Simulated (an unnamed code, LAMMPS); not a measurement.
# Glassy Ca3Al2Si3O12 (120 atoms) in motion, part 2 of 3

Aim: follow glassy Ca3Al2Si3O12 (120 atoms) for a short time with forces from DFT, then look at structure and electrons in the last frame.

unnamed code; Kohn-Sham DFT, PBE, PAW (set soft_2), plane waves.

The cell: 12 Al, 18 Ca, 72 O and 18 Si. The quench rate of 10 K/ps is many orders above laboratory rates. The network of bonds at the start is that of the classical potential that made the cell. The Brillouin zone is sampled at Γ only, in a cell whose shortest periodic width is 12 Å.

So far. Step 3 (Single point at the start): Neighbours are counted within 3.08 Å (O-Ca), 2.12 Å (O-Si), 2.33 Å (O-Al).

**4. Dynamics at 900 K**

A Langevin thermostat couples each atom to a heat bath, at the price of damped dynamics. The time step is 1.0 fs.

File input.yaml:

```yaml
crystal:
  lattice:
    - [11.66705, 0.0, 0.0]
    - [0.0, 11.66705, 0.0]
    - [0.0, 0.0, 11.66705]
  atoms:
    [... the 120 atom lines of step 3 ...]
kpoints:
  mp_grid: { grid: [1, 1, 1] }
hamiltonian:
  xc: pbe
scf:
  occupations: { method: fermi_dirac, width: 0.078 }
output:
  forces: true
md:
  timestep: 1.0
  n_steps: 178
  ensemble: nvt_langevin
  temperature: 900
  initial_velocities: maxwell_boltzmann
  seed: 9158
```

The run is started by

```console
$ dft run input.yaml --threads 4 --pin off --max-ram 8192MiB --backend cpu --events-out ev --progress --plain --runs-dir out
```

Numbers of over 12 decimals in the logs are rounded to 6 here.

Log:

```text
Warning: md: disabling space-group detection — thermal motion breaks the input geometry's symmetry, so no spatial operation reduces the k-mesh or symmetrises the density; time reversal is kept, so that k and −k are solved as one point where they differ and the mesh holds both, and exact exchange and, on two spinor components, a DFT+U term hold to it where the run has them: [...]
[...]
Crystal: 120 atoms, lattice volume = 1588.119 Å³
Basis set: ecut = 420 eV, 31103 PW (Γ), exchange–correlation on 160×160×160 points (8 copies of the dense FFT grid, shifted against one another)
Bands: 480, of which v1, the nominal top of the filled ones, is band 360 counted from 1 (359 counted from 0)
Symmetry: 1 space group operations
k-points: 1
[...]
SCF iter   1: F=—  HF=-91612.455156 eV  |F-HF|=—  |Δ(HF+E_count)|=         —  Δρ=2.10e-3  dr2=9.40e-2  ethr=1.77e-3  ⟨swp⟩=7.0  Hψ=2269  notcnv=0  defer=68
[...]
SCF iter   9: F=-91612.467575 eV  HF=-91612.467575 eV  |F-HF|=4.99e-8  |Δ(HF+E_count)|=   3.67e-8  Δρ=2.01e-6  dr2=7.15e-8  ethr=1.39e-11  ⟨swp⟩=3.0  Hψ=1490  notcnv=0
SCF 1 converged in 9 iterations: F = -91612.467575 eV  dr2 = 7.15e-8
[...]
md step     0: t =     0.00 fs  T =   892.5 K  F+E_penalty+E_count = -91612.46757472 eV  E_kin = 13.843746 eV  (9 SCF iters)
[... from here on, the SCF cycles and remarks between the steps are left out ...]
md step     1: t =     1.00 fs  T =   879.3 K  F+E_penalty+E_count = -91612.43411845 eV  E_kin = 13.639182 eV  (9 SCF iters)
md step     2: t =     2.00 fs  T =   885.7 K  F+E_penalty+E_count = -91612.48418954 eV  E_kin = 13.738814 eV  (9 SCF iters)
md step     3: t =     3.00 fs  T =   896.4 K  F+E_penalty+E_count = -91612.64879756 eV  E_kin = 13.903931 eV  (9 SCF iters)
md step     4: t =     4.00 fs  T =   904.4 K  F+E_penalty+E_count = -91612.89680721 eV  E_kin = 14.027929 eV  (9 SCF iters)
md step     5: t =     5.00 fs  T =   921.5 K  F+E_penalty+E_count = -91613.20192112 eV  E_kin = 14.293042 eV  (6 SCF iters)
md step     6: t =     6.00 fs  T =   927.2 K  F+E_penalty+E_count = -91613.50570281 eV  E_kin = 14.382585 eV  (6 SCF iters)
md step     7: t =     7.00 fs  T =   947.9 K  F+E_penalty+E_count = -91613.71849111 eV  E_kin = 14.703162 eV  (7 SCF iters)
md step     8: t =     8.00 fs  T =   965.4 K  F+E_penalty+E_count = -91613.81394350 eV  E_kin = 14.974182 eV  (7 SCF iters)
md step     9: t =     9.00 fs  T =   979.6 K  F+E_penalty+E_count = -91613.76682896 eV  E_kin = 15.194257 eV  (6 SCF iters)
md step    10: t =    10.00 fs  T =   965.6 K  F+E_penalty+E_count = -91613.58236415 eV  E_kin = 14.977717 eV  (9 SCF iters)
md step    11: t =    11.00 fs  T =   942.8 K  F+E_penalty+E_count = -91613.27371502 eV  E_kin = 14.624073 eV  (6 SCF iters)
md step    12: t =    12.00 fs  T =   921.0 K  F+E_penalty+E_count = -91612.84012474 eV  E_kin = 14.285502 eV  (7 SCF iters)
md step    13: t =    13.00 fs  T =   889.6 K  F+E_penalty+E_count = -91612.33111963 eV  E_kin = 13.798356 eV  (7 SCF iters)
md step    14: t =    14.00 fs  T =   836.4 K  F+E_penalty+E_count = -91611.78100246 eV  E_kin = 12.973639 eV  (7 SCF iters)
md step    15: t =    15.00 fs  T =   786.0 K  F+E_penalty+E_count = -91611.21516759 eV  E_kin = 12.191626 eV  (6 SCF iters)
md step    16: t =    16.00 fs  T =   733.4 K  F+E_penalty+E_count = -91610.68829152 eV  E_kin = 11.376161 eV  (7 SCF iters)
md step    17: t =    17.00 fs  T =   702.9 K  F+E_penalty+E_count = -91610.21906531 eV  E_kin = 10.903376 eV  (7 SCF iters)
md step    18: t =    18.00 fs  T =   674.1 K  F+E_penalty+E_count = -91609.82100244 eV  E_kin = 10.455793 eV  (6 SCF iters)
md step    19: t =    19.00 fs  T =   648.6 K  F+E_penalty+E_count = -91609.51925260 eV  E_kin = 10.060905 eV  (6 SCF iters)
md step    20: t =    20.00 fs  T =   616.5 K  F+E_penalty+E_count = -91609.33747934 eV  E_kin = 9.562425 eV  (9 SCF iters)
md step    21: t =    21.00 fs  T =   610.6 K  F+E_penalty+E_count = -91609.28309888 eV  E_kin = 9.471737 eV  (6 SCF iters)
md step    22: t =    22.00 fs  T =   632.9 K  F+E_penalty+E_count = -91609.34756184 eV  E_kin = 9.816337 eV  (6 SCF iters)
md step    23: t =    23.00 fs  T =   644.6 K  F+E_penalty+E_count = -91609.50014263 eV  E_kin = 9.998450 eV  (7 SCF iters)
[...]
md step   171: t =   171.00 fs  T =   903.5 K  F+E_penalty+E_count = -91610.64977554 eV  E_kin = 14.014262 eV  (6 SCF iters)
md step   172: t =   172.00 fs  T =   909.3 K  F+E_penalty+E_count = -91610.89031451 eV  E_kin = 14.104669 eV  (6 SCF iters)
md step   173: t =   173.00 fs  T =   924.8 K  F+E_penalty+E_count = -91611.09783536 eV  E_kin = 14.344072 eV  (7 SCF iters)
md step   174: t =   174.00 fs  T =   933.4 K  F+E_penalty+E_count = -91611.24959460 eV  E_kin = 14.478029 eV  (6 SCF iters)
md step   175: t =   175.00 fs  T =   924.5 K  F+E_penalty+E_count = -91611.32674527 eV  E_kin = 14.340434 eV  (7 SCF iters)
md step   176: t =   176.00 fs  T =   946.0 K  F+E_penalty+E_count = -91611.34416045 eV  E_kin = 14.674042 eV  (6 SCF iters)
md step   177: t =   177.00 fs  T =   944.8 K  F+E_penalty+E_count = -91611.34132261 eV  E_kin = 14.655610 eV  (7 SCF iters)
md step   178: t =   178.00 fs  T =   951.1 K  F+E_penalty+E_count = -91611.33802056 eV  E_kin = 14.753139 eV  (9 SCF iters)
SCF converged after 9 iterations
Free energy (F): -91611.338021 eV
[...]
Internal energy: -91611.338021 eV  (E = F + TS)
E sigma→0 (E₀):  -91611.338021 eV
Entropy (-TS):   -0.000000 eV (-0.000 meV/atom)
Fermi energy:    6.997473 eV
[...]
--- Forces (eV/Å), atoms counted from 1 ---
  atom   1  Al     0.64287820     0.15255702    -1.31755545
  atom   2  Al    -0.29429317    -0.11576357    -0.05966589
  atom   3  Al     0.78047689    -1.27533618    -0.19542175
  atom   4  Al     1.56320665     0.86514924     0.96136319
  atom   5  Al     2.22246072     4.28217022    -1.94634712
  atom   6  Al    -0.29521335     0.62576958     1.59525879
  atom   7  Al    -0.95348821    -1.26959880    -1.35167324
  atom   8  Al    -1.70792225    -1.34467202    -2.21080975
  atom   9  Al    -1.47539552    -2.14615036     0.07082121
  atom  10  Al     1.07405527     0.74206599    -2.74286039
  atom  11  Al    -1.12424882    -3.66940748    -0.82419037
  atom  12  Al    -1.04968549    -1.26846162     0.40981873
  atom  13  Ca     1.07710157     0.11812123    -0.14800836
  atom  14  Ca     0.45166417    -0.54940479    -0.93648495
[...]
atom 119  Si     0.85589273     0.32784259     0.63998147
  atom 120  Si     1.01876478    -0.08838917    -0.88920028
  max |Σ_I F_I| component: 1.56e-4 eV/Å
--- MD trajectory: 178 steps, t = 0.0 → 178.0 fs ---
  final state: T = 951.1 K   F+E_penalty+E_count = -91611.33802056 eV   E_kin = 14.753139 eV
```

Run time: 48 min. Hardware: 4 threads of Arm Neoverse V1, shared host; peak memory 2.5 GiB; 3.1 h of CPU time.

The program notes that it switched symmetry off.

The trajectory, sampled:

```tsv
time (fs)	T (K)	potential (meV/atom)
0.0	892	0.0
12.0	921	-3.1
24.0	659	23.0
36.0	935	2.1
47.0	833	8.4
59.0	858	8.5
71.0	863	11.9
83.0	870	14.2
95.0	803	28.3
107.0	860	17.9
119.0	862	15.4
131.0	883	23.5
142.0	876	20.7
154.0	912	23.5
166.0	840	23.4
178.0	951	9.4
```

Mean square displacement from the first frame to the last: Al 0.093 Å², Ca 0.15 Å², O 0.13 Å², Si 0.060 Å².

The mean square displacement by time lag:

```tsv
time lag (fs)	Al (Å²)	Ca (Å²)	O (Å²)	Si (Å²)
1.0	8.6e-5	4.9e-5	1.3e-4	8.1e-5
4.0	0.00135	7.8e-4	0.00203	0.00127
8.0	0.00515	0.00302	0.00762	0.00473
15.0	0.0156	0.0100	0.0226	0.0135
19.0	0.0224	0.0156	0.0320	0.0184
23.0	0.0289	0.0220	0.0410	0.0227
26.0	0.0333	0.0273	0.0473	0.0254
30.0	0.0384	0.0351	0.0551	0.0284
37.0	0.0448	0.0499	0.0681	0.0335
41.0	0.0472	0.0588	0.0752	0.0369
45.0	0.0489	0.0679	0.0822	0.0408
48.0	0.0500	0.0748	0.0872	0.0440
52.0	0.0516	0.0839	0.0933	0.0482
59.0	0.0550	0.0991	0.103	0.0548
63.0	0.0574	0.107	0.107	0.0579
67.0	0.0602	0.115	0.111	0.0605
70.0	0.0624	0.120	0.114	0.0623
74.0	0.0654	0.126	0.118	0.0644
81.0	0.0700	0.135	0.125	0.0675
85.0	0.0721	0.139	0.129	0.0688
89.0	0.0738	0.142	0.132	0.0695
```

Over the second half of 178 fs the temperature averages 872 K with swings of 45 K r.m.s. From first frame to last Ca has the largest mean square displacement, 0.15 Å² at the end; the farthest move is 1.00 Å. The count of bonds goes from 236 in the first frame to 238 in the last, by one set of cutoffs: 6 pairs passed out of them and 8 came within. The run spans 0.18 ps, too short for its means to be equilibrium values.

**5. Structure statistics late in the run**

The g(r) is a mean over the second half; what follows it is taken at the last frame.

Bonds before and after, by the cutoffs listed below:

```tsv
pair	bonds before	bonds after	mean before (Å)	mean after (Å)	spread before (Å)	spread after (Å)
O-Ca	114	114	2.554	2.508	0.212	0.250
O-Si	72	72	1.611	1.659	0.058	0.074
O-Al	50	52	1.776	1.818	0.097	0.110
```

Density 2.83 g/cm³, 13.23 Å³ an atom.

Mean of 14 frames. g(r), total and by pair (bins of 0.2 Å):

```tsv
r (Å)	total	O-O	O-Ca	O-Si	O-Al	Ca-Ca	Ca-Si
1.50	0.50	0.00	0.00	2.79	0.02	0.00	0.00
1.70	2.46	0.00	0.00	9.64	6.03	0.00	0.00
1.90	0.65	0.00	0.00	0.38	4.84	0.00	0.00
2.10	0.23	0.00	0.93	0.02	0.53	0.00	0.00
2.30	0.59	0.07	3.09	0.03	0.05	0.00	0.00
2.50	0.99	1.40	2.58	0.03	0.08	0.00	0.00
2.70	1.35	2.90	1.46	0.04	0.08	0.00	0.09
2.90	1.06	1.98	0.77	0.16	0.14	0.00	0.98
3.10	0.99	1.19	0.48	0.37	0.49	0.31	2.25
3.30	0.91	0.79	0.49	0.61	0.68	1.41	2.22
3.50	0.96	0.75	0.71	1.06	0.89	1.50	3.20
3.70	1.08	0.80	1.04	1.21	1.21	1.39	2.99
3.90	0.95	0.66	0.81	1.29	1.44	1.56	1.42
4.10	1.10	0.65	1.16	1.63	1.77	1.11	1.13
4.30	1.11	0.80	1.17	1.68	1.49	1.34	0.45
4.50	1.01	0.95	1.15	1.20	1.13	0.56	0.70
4.70	0.91	1.03	1.12	0.75	0.75	0.67	0.54
4.90	1.07	1.21	1.49	0.77	0.76	0.38	0.64
5.10	1.02	1.23	1.17	0.75	0.67	1.04	0.68
5.30	1.02	1.32	0.92	0.77	0.78	0.71	0.65
5.50	0.99	1.16	0.83	0.85	0.89	0.85	0.85
5.70	0.94	0.94	0.81	0.97	1.02	0.96	0.71
```

Bonds by pair of elements; cutoffs follow the first minimum of g(r), held within bounds set by covalent radii, and pairs that aren't listed don't count as bonded:

```tsv
pair A-B	cutoff (Å)	bonds	mean length (Å)	spread (Å)	shortest (Å)	B about A	A about B
O-Ca	3.12	114	2.51	0.25	2.06	1.58	6.33
O-Si	2.12	72	1.66	0.074	1.54	1	4
O-Al	2.38	52	1.82	0.11	1.59	0.722	4.33
```

How many atoms have how many bonded neighbours:

```tsv
element	mean	2	3	4	5	6	7	8
Al	4.33	0	0	8	4	0	0	0
Ca	6.33	0	0	2	1	5	9	1
O	3.31	10	31	30	1	0	0	0
Si	4	0	0	18	0	0	0	0
```

Bond angles, per cent of each kind in bins of 5°:

```tsv
angle (°)	O-Ca-O	Ca-O-Si	O-Si-O	O-Al-O	Al-O-Ca
45–50	0.3	0.0	0.0	0.0	0.0
50–55	1.3	0.0	0.0	0.0	0.0
55–60	3.2	0.0	0.0	0.0	0.0
60–65	5.7	0.0	0.0	0.0	0.0
65–70	5.4	0.0	0.0	0.0	0.0
70–75	9.2	0.9	0.0	0.0	0.0
75–80	6.7	0.0	0.0	1.1	0.0
80–85	6.4	6.5	0.0	5.7	6.0
85–90	7.3	12.0	0.0	10.2	16.4
90–95	2.9	7.4	2.8	9.1	9.0
95–100	7.0	5.6	6.5	11.4	3.0
100–105	3.8	7.4	24.1	13.6	10.4
105–110	5.1	9.3	23.1	10.2	11.9
110–115	3.2	3.7	20.4	11.4	9.0
115–120	3.5	7.4	11.1	9.1	10.4
120–125	4.8	12.0	10.2	5.7	4.5
125–130	4.1	5.6	0.9	3.4	3.0
130–135	3.2	9.3	0.9	0.0	4.5
135–140	3.2	4.6	0.0	1.1	4.5
140–145	2.5	4.6	0.0	2.3	3.0
145–150	3.2	2.8	0.0	0.0	1.5
150–155	1.6	0.0	0.0	0.0	1.5
155–160	1.9	0.9	0.0	3.4	1.5
160–165	3.2	0.0	0.0	1.1	0.0
165–170	1.0	0.0	0.0	0.0	0.0
170–175	0.3	0.0	0.0	0.0	0.0
175–180	0.0	0.0	0.0	1.1	0.0
```

Bond angles (no mean is given where the spread exceeds 20°):

```tsv
angle	count	mean (°)	spread (°)
O-Ca-O	314	-	-
Ca-O-Si	108	112	19.5
O-Si-O	108	109	7.9
O-Al-O	88	108	19.3
Al-O-Ca	67	109	18.8
```

Oxygen atoms by the number of network formers (Si, P, Ge, B, Al, As, Ga) bound to them:

```tsv
network formers bound to O	O atoms	per cent
0	0	0
1	20	27.8
2	52	72.2
```

Network units: each former by its oxygen neighbours and how many of them bridge to another former:

```tsv
former	O neighbours	bridging O	atoms
Si	4	2	6
Si	4	3	7
Si	4	4	5
Al	4	3	1
Al	4	4	7
Al	5	5	4
```

Bond length by coordination (bonds to H left out):

```tsv
element	coordination	atoms	mean bond length (Å)
Al	4	8	1.77
Al	5	4	1.89
Ca	4	2	2.40
Ca	5	1	2.30
Ca	6	5	2.51
Ca	7	9	2.54
Ca	8	1	2.50
O	2	10	1.68
O	3	31	2.01
O	4	30	2.23
O	5	1	2.40
```

Rings of the network by King's shortest-path rule, up to 12 atoms, one path for each pair of neighbours; H, halogens, alkali and alkaline-earth atoms are left out, and the last column divides by all other atoms, bonded or not:

```tsv
ring size (atoms)	rings	per network atom
4	2	0.02
6	2	0.02
8	1	0.01
10	8	0.078
12	9	0.088
```

For some of the pairs, g(r) has its first main peak near 2.7 Å (O-O), 2.3 Å (O-Ca), 1.6 Å (O-Si) and 1.8 Å (O-Al). With the cutoffs above, 67 % of Al atoms have 4, 50 % of Ca atoms have 7, 43 % of O atoms have 3 and all Si atoms have 4 bonded neighbours. 72 % of the oxygens bridge two formers (Si and Al) and 28 % are non-bridging. The commonest Si unit has 4 oxygens, 3 of them shared with other formers (7 of 18 atoms). Rings of 12 atoms are the most common (41 % of those counted); sizes run from 4 to 12, where the search stops.

(Continued in part 3 of 3.)

[Logs are printed without paths, hosts, clocks, repeated set-up lines and the standing remarks that a program may print on its own settings, such as how far it seeks lower states.]

[Hosts, paths, dates, database ids (printed as entryN), source tags and the programs' standing remarks are cut or masked in the printed files.]
